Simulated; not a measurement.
## Simulated STM of H-GaN-H chair, 3 layers, AA

Aim: Tersoff-Hamann images and vacuum spectra of H-GaN-H chair, 3 layers, AA.

Main program and level: unnamed code; plane-wave DFT, PBE-D4, built-in PAW, in the first sound run; inputs show where later runs differ.

**1. The starting structure**

The cell holds 12 atoms: 6 H, 3 N and 3 Ga. Cell: a = 3.184 Å, b = 3.184 Å, c = 59.380 Å, α = 90.0°, β = 90.0°, γ = 120.0°. Vacuum lies along c.

**2. Relaxing the slab**

The starting cell is a guess, so the in-plane lattice and the atoms are relaxed first, with the slab cut off from its images along the normal.

input.yaml

```yaml
crystal:
  lattice:
    - [3.1845, 0.0, 0.0]
    - [-1.59225, 2.7578578984, 0.0]
    - [0.0, 0.0, 59.38]
  atoms:
    - { symbol: H, position: [0.6666666667, 0.3333333333, 0.3805995285] }
    - { symbol: "N", position: [0.6666666667, 0.3333333333, 0.3977770293] }
    - { symbol: Ga, position: [0.3333333333, 0.6666666667, 0.4086112047] }
    - { symbol: H, position: [0.3333333333, 0.6666666667, 0.434377456] }
    - { symbol: H, position: [0.6666666667, 0.3333333333, 0.4731110363] }
    - { symbol: "N", position: [0.6666666667, 0.3333333333, 0.4902885371] }
    - { symbol: Ga, position: [0.3333333333, 0.6666666667, 0.5011227125] }
    - { symbol: H, position: [0.3333333333, 0.6666666667, 0.5268889637] }
    - { symbol: H, position: [0.6666666667, 0.3333333333, 0.565622544] }
    - { symbol: "N", position: [0.6666666667, 0.3333333333, 0.5828000449] }
    - { symbol: Ga, position: [0.3333333333, 0.6666666667, 0.5936342203] }
    - { symbol: H, position: [0.3333333333, 0.6666666667, 0.6194004715] }
  periodic: [true, true, false]
kpoints:
  mp_grid: { grid: [10, 10, 1] }
hamiltonian:
  xc: pbe
  dispersion: d4
scf:
  occupations: { method: fermi_dirac, width: 0.05 }
  convergence: { dr2_threshold: 1.0e-09 }
relax:
  f_tol: 0.015
  max_steps: 90
  cell: {}
output:
  write_potential: true
  write_density: true
  volumetric_format: npy
```

Run with:

```console
$ dft run input.yaml --threads 4 --pin off --max-ram 6144MiB --backend cpu --events-out ev --progress --plain --runs-dir out
```

Numbers of over 12 decimals in the logs are rounded to 6 here.

What it wrote:

```text
Warning: relax.cell: scf.convergence.dr2_threshold = 1e-9 eV is looser than the 2.05243141367e-10 eV advised for a relaxation that steers and ends on the stress (1e-10 eV for each atom of the cell: 12, times the square of relax.cell.stress_2d_tol = 0.05 N/m over 24.2 Å (the atoms' height at the walk's start and 5 Å past either face), 2.068e-2 GPa, over a crystal's default 0.05). What an SCF threshold leaves in a stress goes as its square root, and in the free energy as the threshold itself, and one threshold admits the most on a small cell: [figures from the program's tests cut] Set scf.convergence.dr2_threshold to 2.05243141367e-10 eV or tighter. [rest of the remark cut]
Engine: dft, aarch64-unknown-linux-gnu
Pseudopotentials: kind: paw
Pseudopotential: H, paw, valence charge 1, recommended cutoff 420 eV (normal), H.paw
Pseudopotential: N, paw, valence charge 5, recommended cutoff 420 eV (normal), N.paw
Pseudopotential: Ga, paw, valence charge 13, recommended cutoff 420 eV (normal), Ga.paw
Functional definition: PBE
  parameter kappa = 0.804
  parameter beta = 0.066725
  exchange = pbe_x(kappa = kappa, mu = beta*pi^2/3)
  correlation = pbe_c(beta = beta)
Crystal: 12 atoms, lattice volume = 521.499 Å³
Basis set: ecut = 420 eV, 10279 PW (Γ), exchange–correlation on 48×48×800 points (8 copies of the dense FFT grid, shifted against one another)
Bands: 42, of which v1, the nominal top of the filled ones, is band 30 counted from 1 (29 counted from 0)
Symmetry: 6 space group operations
Space group: P3m1 (ITA 156), of the structure as read, at distance tolerance 8.0e-5 Å
k-points: 14 of 100 (time reversal used)
Non-local potential: H, projectors of the file, l = 0: 2, l = 1: 1
Non-local potential: N, projectors of the file, l = 0: 2, l = 1: 2, l = 2: 1
Non-local potential: Ga, projectors of the file, l = 0: 2, l = 1: 2, l = 2: 3, l = 3: 1
PAW form: soft (Blöchl's): semilocal exchange-correlation on the pseudo side does not see the compensation charge
PAW one-centre angular grid: H, 110 points (default); XC on 64 Gauss nodes
PAW one-centre angular grid: N, 110 points (default); XC on 64 Gauss nodes
PAW one-centre angular grid: Ga, 590 points (default); XC on 64 Gauss nodes
Initial density: superposition of atomic densities (neutral atoms: chi_scale 0, normalization atom), corrected by the library's trained network
Initial wavefunctions: pseudopotential atomic-orbital guess
Functional: x = pbe(κ = 0.804, μ = 0.219515), c = pbe(β = 0.066725)
SCF iter   1: F=—  HF=-12600.338125 eV  |F-HF|=—  |Δ(HF+E_count)|=         —  Δρ=1.42e-3  dr2=4.29e-1  ethr=1.77e-3  ⟨swp⟩=12.0  Hψ=3753  notcnv=0  defer=29
preconditioner: auto → Resta (q_TF=auto, 1.903 Å⁻¹)  ε∞=1.6  [insulator: Δε(μ)=0.856 eV  Ē_g=15.633 eV  σ=0.050 eV  W_gap=1.00  n_scr=34 (ndim 8)  ℏωp=12.6 eV  f_vac=0.727  D(μ)=0.00/eV (n_scr^D=0)  ε∞_Penn≈1.6  vacuum switching on, ρ_ref=1.8e-2 e/Å³]
SCF iter   2: F=—  HF=-12603.620414 eV  |F-HF|=—  |Δ(HF+E_count)|=    3.28e0  Δρ=3.64e-2  dr2=8.31e2  ethr=7.15e-4  ⟨swp⟩=5.6  Hψ=1113  notcnv=0  defer=68  recentre
preconditioner: auto → LDOS  [metal: Δε(μ)=0.067 eV  Ē_g=14.232 eV  σ=0.050 eV  W_gap=0.32  n_scr=34 (ndim 8)  ℏωp=12.6 eV  f_vac=0.728  D(μ)=3.14/eV (n_scr^D=18)  β→1.0]
SCF iter   3: F=—  HF=-12600.333634 eV  |F-HF|=—  |Δ(HF+E_count)|=    3.29e0  Δρ=1.10e-3  dr2=4.07e-1  ethr=7.15e-4  ⟨swp⟩=4.2  Hψ=1102  notcnv=0  defer=46
SCF iter   4: F=—  HF=-12600.323970 eV  |F-HF|=—  |Δ(HF+E_count)|=   9.66e-3  Δρ=9.98e-4  dr2=3.84e-1  ethr=6.79e-4  ⟨swp⟩=2.3  Hψ=764  notcnv=0  defer=63
SCF iter   5: F=—  HF=-12600.309062 eV  |F-HF|=—  |Δ(HF+E_count)|=   1.49e-2  Δρ=8.88e-4  dr2=3.35e-1  ethr=6.40e-4  ⟨swp⟩=3.3  Hψ=788  notcnv=0  defer=61
SCF iter   6: F=—  HF=-12600.292393 eV  |F-HF|=—  |Δ(HF+E_count)|=   1.67e-2  Δρ=5.72e-4  dr2=8.72e-2  ethr=5.58e-4  ⟨swp⟩=4.1  Hψ=914  notcnv=0  defer=63
SCF iter   7: F=—  HF=-12600.288655 eV  |F-HF|=—  |Δ(HF+E_count)|=   3.74e-3  Δρ=3.73e-4  dr2=7.65e-2  ethr=1.45e-4  ⟨swp⟩=2.6  Hψ=829  notcnv=0  defer=62
SCF iter   8: F=—  HF=-12600.288373 eV  |F-HF|=—  |Δ(HF+E_count)|=   2.82e-4  Δρ=4.03e-4  dr2=9.36e-2  ethr=1.28e-4  ⟨swp⟩=2.6  Hψ=649  notcnv=0  defer=62
SCF iter   9: F=—  HF=-12600.287099 eV  |F-HF|=—  |Δ(HF+E_count)|=   1.27e-3  Δρ=3.47e-4  dr2=7.97e-2  ethr=1.28e-4  ⟨swp⟩=1.9  Hψ=596  notcnv=0  defer=62
SCF iter  10: F=—  HF=-12600.285395 eV  |F-HF|=—  |Δ(HF+E_count)|=   1.70e-3  Δρ=3.96e-4  dr2=6.54e-2  ethr=1.28e-4  ⟨swp⟩=2.9  Hψ=637  notcnv=0  defer=62
SCF iter  11: F=—  HF=-12600.283408 eV  |F-HF|=—  |Δ(HF+E_count)|=   1.99e-3  Δρ=5.04e-4  dr2=1.00e-1  ethr=1.09e-4  ⟨swp⟩=3.9  Hψ=826  notcnv=0  defer=59
SCF iter  12: F=—  HF=-12600.283156 eV  |F-HF|=—  |Δ(HF+E_count)|=   2.52e-4  Δρ=3.39e-4  dr2=3.89e-2  ethr=1.09e-4  ⟨swp⟩=2.4  Hψ=715  notcnv=0  defer=64
SCF iter  13: F=—  HF=-12600.282369 eV  |F-HF|=—  |Δ(HF+E_count)|=   7.87e-4  Δρ=1.26e-4  dr2=5.34e-3  ethr=6.49e-5  ⟨swp⟩=2.8  Hψ=663  notcnv=0  defer=64
SCF iter  14: F=—  HF=-12600.282296 eV  |F-HF|=—  |Δ(HF+E_count)|=   7.20e-5  Δρ=6.06e-5  dr2=2.13e-4  ethr=8.89e-6  ⟨swp⟩=2.2  Hψ=665  notcnv=0  defer=65
SCF iter  15: F=—  HF=-12600.282310 eV  |F-HF|=—  |Δ(HF+E_count)|=   1.37e-5  Δρ=6.20e-5  dr2=9.19e-4  ethr=3.55e-7  ⟨swp⟩=2.6  Hψ=808  notcnv=0  defer=68
SCF iter  16: F=—  HF=-12600.282303 eV  |F-HF|=—  |Δ(HF+E_count)|=   7.03e-6  Δρ=3.49e-5  dr2=4.60e-4  ethr=3.55e-7  ⟨swp⟩=1.4  Hψ=525  notcnv=0  defer=68
SCF iter  17: F=—  HF=-12600.282295 eV  |F-HF|=—  |Δ(HF+E_count)|=   8.09e-6  Δρ=1.08e-5  dr2=4.09e-5  ethr=3.55e-7  ⟨swp⟩=1.4  Hψ=519  notcnv=0  defer=68
SCF iter  18: F=—  HF=-12600.282317 eV  |F-HF|=—  |Δ(HF+E_count)|=   2.20e-5  Δρ=3.87e-6  dr2=2.59e-6  ethr=6.82e-8  ⟨swp⟩=2.0  Hψ=613  notcnv=0  defer=68
SCF iter  19: F=—  HF=-12600.282203 eV  |F-HF|=—  |Δ(HF+E_count)|=   1.14e-4  Δρ=1.83e-6  dr2=3.62e-8  ethr=4.32e-9  ⟨swp⟩=2.1  Hψ=730  notcnv=0  defer=66
SCF iter  20: F=—  HF=-12600.282203 eV  |F-HF|=—  |Δ(HF+E_count)|=   3.97e-8  Δρ=1.20e-6  dr2=1.06e-8  ethr=6.03e-11  ⟨swp⟩=3.0  Hψ=920  notcnv=0  defer=66
SCF iter  21: F=—  HF=-12600.282203 eV  |F-HF|=—  |Δ(HF+E_count)|=   1.42e-8  Δρ=4.05e-7  dr2=6.95e-9  ethr=1.76e-11  ⟨swp⟩=2.7  Hψ=951  notcnv=0  defer=66
SCF iter  22: F=-12600.282203 eV  HF=-12600.282203 eV  |F-HF|=1.75e-10  |Δ(HF+E_count)|=   6.73e-9  Δρ=1.40e-7  dr2=8.58e-10  ethr=1.67e-12  ⟨swp⟩=8.4  Hψ=4065  notcnv=0
SCF 1 converged in 22 iterations: F = -12600.282203 eV  dr2 = 8.58e-10
[...]
SCF iter   2: F=—  HF=-12600.521626 eV  |F-HF|=—  |Δ(HF+E_count)|=   1.72e-3  Δρ=5.41e-5  dr2=5.27e-4  ethr=1.19e-6  ⟨swp⟩=3.6  Hψ=796  notcnv=0  defer=16
SCF iter   3: F=—  HF=-12600.521538 eV  |F-HF|=—  |Δ(HF+E_count)|=   8.80e-5  Δρ=2.67e-5  dr2=1.27e-4  ethr=8.78e-7  ⟨swp⟩=1.9  Hψ=671  notcnv=0  defer=18
SCF iter   4: F=—  HF=-12600.521600 eV  |F-HF|=—  |Δ(HF+E_count)|=   6.25e-5  Δρ=1.08e-5  dr2=2.37e-5  ethr=2.12e-7  ⟨swp⟩=1.6  Hψ=575  notcnv=0  defer=18
SCF iter   5: F=—  HF=-12600.521556 eV  |F-HF|=—  |Δ(HF+E_count)|=   4.47e-5  Δρ=7.42e-6  dr2=1.05e-5  ethr=3.95e-8  ⟨swp⟩=1.8  Hψ=640  notcnv=0  defer=18
SCF iter   6: F=—  HF=-12600.521599 eV  |F-HF|=—  |Δ(HF+E_count)|=   4.37e-5  Δρ=6.12e-6  dr2=7.25e-6  ethr=1.76e-8  ⟨swp⟩=1.5  Hψ=594  notcnv=0  defer=18
SCF iter   7: F=—  HF=-12600.521607 eV  |F-HF|=—  |Δ(HF+E_count)|=   7.50e-6  Δρ=4.20e-6  dr2=3.80e-6  ethr=1.21e-8  ⟨swp⟩=1.2  Hψ=565  notcnv=0  defer=18
SCF iter   8: F=—  HF=-12600.521495 eV  |F-HF|=—  |Δ(HF+E_count)|=   1.12e-4  Δρ=2.83e-6  dr2=1.65e-6  ethr=6.33e-9  ⟨swp⟩=1.4  Hψ=578  notcnv=0  defer=12
SCF iter   9: F=—  HF=-12600.521496 eV  |F-HF|=—  |Δ(HF+E_count)|=   9.75e-7  Δρ=2.11e-6  dr2=9.07e-7  ethr=2.74e-9  ⟨swp⟩=1.4  Hψ=567  notcnv=0  defer=12
SCF iter  10: F=—  HF=-12600.521497 eV  |F-HF|=—  |Δ(HF+E_count)|=   6.56e-7  Δρ=2.94e-7  dr2=1.34e-8  ethr=1.51e-9  ⟨swp⟩=1.5  Hψ=571  notcnv=0  defer=12
iter 11 met the thresholds in force, and the SCF goes on: an eigenvalue changes by 4.78 meV, over its tolerance of 1.16 meV (output.eigenvalues, Limitations)
SCF iter  11: F=-12600.521497 eV  HF=-12600.521497 eV  |F-HF|=6.12e-8  |Δ(HF+E_count)|=   2.09e-8  Δρ=1.46e-7  dr2=3.05e-10  ethr=1.67e-12  ⟨swp⟩=20.7  Hψ=5585  notcnv=0
iter 12 met the thresholds in force, and the SCF goes on: an eigenvalue changes by 3.53 meV, over its tolerance of 1.07 meV (output.eigenvalues, Limitations)
SCF iter  12: F=-12600.521497 eV  HF=-12600.521497 eV  |F-HF|=2.60e-8  |Δ(HF+E_count)|=   3.49e-8  Δρ=6.32e-8  dr2=1.39e-10  ethr=1.00e-12  ⟨swp⟩=10.4  Hψ=3949  notcnv=0
Mixer restart at iter 12: flushing history
SCF iter  13: F=-12600.521497 eV  HF=-12600.521497 eV  |F-HF|=9.73e-8  |Δ(HF+E_count)|=   2.80e-8  Δρ=6.81e-7  dr2=9.99e-8  ethr=1.00e-12  ⟨swp⟩=3.4  Hψ=1032  notcnv=0  κ⁻¹=1.0e0(r=1)
SCF iter  14: F=-12600.521497 eV  HF=-12600.521497 eV  |F-HF|=3.11e-9  |Δ(HF+E_count)|=   1.90e-9  Δρ=2.14e-7  dr2=3.00e-9  ethr=1.00e-12  ⟨swp⟩=2.0  Hψ=687  notcnv=0  κ⁻¹=1.8e-3(r=2)
SCF iter  15: F=-12600.521497 eV  HF=-12600.521497 eV  |F-HF|=2.91e-11  |Δ(HF+E_count)|=  2.00e-10  Δρ=2.15e-8  dr2=6.33e-11  ethr=1.00e-12  ⟨swp⟩=11.0  Hψ=3919  notcnv=0
SCF 10 converged in 15 iterations: F = -12600.521497 eV  dr2 = 6.33e-11
relax step  10: F+E_penalty+E_count = -12600.52149698 eV  Δ(F+E_penalty+E_count) = -2.522e-4 eV  max|allowed force component| = 1.383e-2 eV/Å  Δτ_max = 0.0000 Å  P = +0.009 N/m  Ω = 525.790 Å³  fix = [c, alpha, beta]  reactions: c +0.000 N/m  stress off target by 9.48e-3 N/m on what of the cell is left free  SCF on the basis re-selected at this cell (its energy is not comparable with the rows above)  (15 SCF iters)
basis re-selected at this cell: Δ(F+E_penalty+E_count) = -2.522e-4 eV, ΔP = +0.002 N/m vs the last step (what re-selecting the basis moved, of the pressure what is left beyond the Pulay correction that the steps carried, after the strain that the cell walked since its last selection, with what the two solves' SCF thresholds leave and, on support functions, any second-order correction that the steps lacked; it is no m [...]
WARN: The output density's exchange-correlation potential varies sharply where the density is thin. Do not read a vacuum level from v_tot or v_xc, or from such a field of the output density. On a cell that repeats whose density bears no net charge and no dipole along the vacuum's axis use v_es (v_loc + v_h of the components); under efield.dipole_correction with no amplitude use v_es + v_field, which holds any externa [...]
SCF converged after 15 iterations
an eigenvalue changed by more than its tolerance at an iteration that met the thresholds in force, so the SCF went on 2 times, its first undamped step at iteration 12: the last check found none over its tolerance
Free energy (F): -12600.521497 eV
Harris-Foulkes:  -12600.521497 eV  (|F-HF|=2.91e-11)
Internal energy: -12600.514136 eV  (E = F + TS)
E sigma→0 (E₀):  -12600.517817 eV
Entropy (-TS):   -0.007361 eV (-0.613 meV/atom)
Fermi energy:    -4.636063 eV
--- Per-component energies (eV) ---
  E_band       = -913.383218
  E_kinetic    = 822.718033
  E_local      = -388182.902439  (includes V_loc(G=0)·N_el)
  E_nonlocal   = 1427.329272
  E_hartree    = 193397.939419
  E_xc         = -439.134441
  E_vxc        = -469.870753  (∫ρ·V_xc dr)
  E_paw        = -6358.812459  (= ΣΔE_a)
  E_vpaw       = -1306.528444  (= ΣTr[D̂ρ^β])
  E_aug_tail   = -0.007478  (compensation charges beyond the density's cutoff)
  E_ewald      = 186733.993200
  E_disp       = -1.637242  (pairwise vdW)
  E_smearing   = -0.007361  (= −TS)
  E_closure    = 0.000000  (closes the sum)
  Σ components = -12600.521497   (vs F -12600.521497, Δ=0.00e0)
--- Forces (eV/Å), atoms counted from 1 ---
  atom   1  H     -0.00000000     0.00000000    -0.00743410
  atom   2  N     -0.00000000     0.00000000    -0.00378323
  atom   3  Ga    -0.00000000     0.00000000     0.00504038
  atom   4  H      0.00000000    -0.00000000     0.00481691
  atom   5  H     -0.00000000     0.00000000    -0.00965078
  atom   6  N     -0.00000000     0.00000000    -0.00693060
  atom   7  Ga    -0.00000000     0.00000000     0.00830351
  atom   8  H      0.00000000    -0.00000000     0.00813328
  atom   9  H     -0.00000000     0.00000000    -0.00933096
  atom  10  N     -0.00000000     0.00000000    -0.00833225
  atom  11  Ga     0.00000000     0.00000000     0.01383251
  atom  12  H      0.00000000    -0.00000000     0.00533755
  max |Σ_I F_I| component: 2.22e-6 eV/Å
--- 2D stress c σ (N/m, compression-positive) ---
        0.009482       0.000000      -0.000000
        0.000000       0.009482       0.000000
       -0.000000       0.000000       0.000000
  P = ½ c Tr σ = 0.0095 N/m
--- Band table (eV; the first three rows and the last of 14) ---
  k-point 0: bands = [... 26 lower, -6.3638, -6.1160, -4.9197, -4.5818, -4.5818, -3.5354, -2.9132, -2.4904, ... 8 higher]
  k-point 1: bands = [... 26 lower, -6.5013, -6.0852, -5.1443, -4.7150, -4.5825, -3.2119, -2.6849, -2.2736, ... 8 higher]
  k-point 2: bands = [... 26 lower, -6.8421, -6.5180, -5.7358, -5.0459, -3.9528, -2.5012, -2.0515, -1.6923, ... 8 higher]
  k-point 13: bands = [... 26 lower, -8.9552, -7.6833, -7.1040, -5.0873, -1.8316, -0.9812, -0.0241, 0.1691, ... 8 higher]
  the weakly bound empty levels are not read free of the cell's end (no_gap_told)
--- Relaxed structure (8 steps of the walk, 8 accepted, 2 SCFs on fresh bases) ---
  F+E_penalty+E_count = -12600.52149698 eV   max|allowed force component| = 1.383e-2 eV/Å   (the final SCF, on the basis selected at the relaxed cell)
  cell:  # Å, volume = 525.7899 Å³
    - [3.197575, 9.677367396494096e-19, 0]
    - [-1.598787, 2.769181, 0]
    - [0, 0, 59.38]
  atoms:
    - { symbol: H, position: [0.666667, 0.333333, 0.393141] }
    - { symbol: N, position: [0.666667, 0.333333, 0.410400] }
    - { symbol: Ga, position: [0.333333, 0.666667, 0.422177] }
    - { symbol: H, position: [0.333333, 0.666667, 0.448361] }
    - { symbol: H, position: [0.666667, 0.333333, 0.472542] }
    - { symbol: N, position: [0.666667, 0.333333, 0.489778] }
    - { symbol: Ga, position: [0.333333, 0.666667, 0.501425] }
    - { symbol: H, position: [0.333333, 0.666667, 0.527595] }
    - { symbol: H, position: [0.666667, 0.333333, 0.551716] }
    - { symbol: N, position: [0.666667, 0.333333, 0.568955] }
    - { symbol: Ga, position: [0.333333, 0.666667, 0.581047] }
    - { symbol: H, position: [0.333333, 0.666667, 0.607097] }
```

Run time: 2.2 min. Hardware: 4 threads of Arm Neoverse V1, shared host; peak memory 0.97 GiB.

The steps of the relaxation:

| step | energy less that of the first step (eV) | largest force component (eV/Å) | volume (Å³) |
| --- | --- | --- | --- |
| 1 | 0.0000 | 0.8986 | 521.50 |
| 2 | -0.1550 | 0.1885 | 517.55 |
| 3 | -0.1924 | 0.0733 | 522.85 |
| 4 | -0.2185 | 0.0529 | 525.94 |
| 5 | -0.2347 | 0.0345 | 526.13 |
| 6 | -0.2362 | 0.0135 | 525.56 |
| 7 | -0.2369 | 0.0102 | 525.33 |
| 8* | -0.2393 | 0.0103 | 525.33 |
| 9 | -0.2390 | 0.0138 | 525.79 |
| 10* | -0.2393 | 0.0138 | 525.79 |

Relaxation steps marked * repeat the geometry before them on a plane-wave basis chosen anew for their cell, so energy and pressure can jump there.

The run keeps the 6 symmetry operations that it works with, so distortions that break them were not tested.

| cell as run | before | after | change |
| --- | --- | --- | --- |
| a (Å) | 3.184 | 3.198 | +0.4 % |
| b (Å) | 3.184 | 3.198 | +0.4 % |

The atoms that moved most (Å, along periodic axes as changes of fractional coordinates times the final cell, across vacuum about the mean position):

| atom | dx | dy | dz | length |
| --- | --- | --- | --- | --- |
| H4 | 0.000 | 0.000 | 0.830 | 0.830 |
| H9 | 0.000 | 0.000 | -0.826 | 0.826 |
| N10 | 0.000 | 0.000 | -0.822 | 0.822 |
| Ga3 | 0.000 | 0.000 | 0.806 | 0.806 |
| N2 | 0.000 | 0.000 | 0.750 | 0.750 |
| Ga11 | 0.000 | 0.000 | -0.747 | 0.747 |
| H1 | 0.000 | 0.000 | 0.745 | 0.745 |
| H12 | 0.000 | 0.000 | -0.731 | 0.731 |

This step gave:

| Quantity | Value |
| --- | --- |
| energy at zero smearing | -12600.5178 eV |

The lattice constant a goes from 3.184 to 3.198 Å.

(Part 1 of 3 ends here.)

[Logs are printed without paths, hosts, clocks, repeated set-up lines and the standing remarks that a program may print on its own settings, such as how far it seeks lower states.]

[Hosts, paths, dates, database ids (printed as entryN), source tags and the programs' standing remarks are cut or masked in the printed files.]
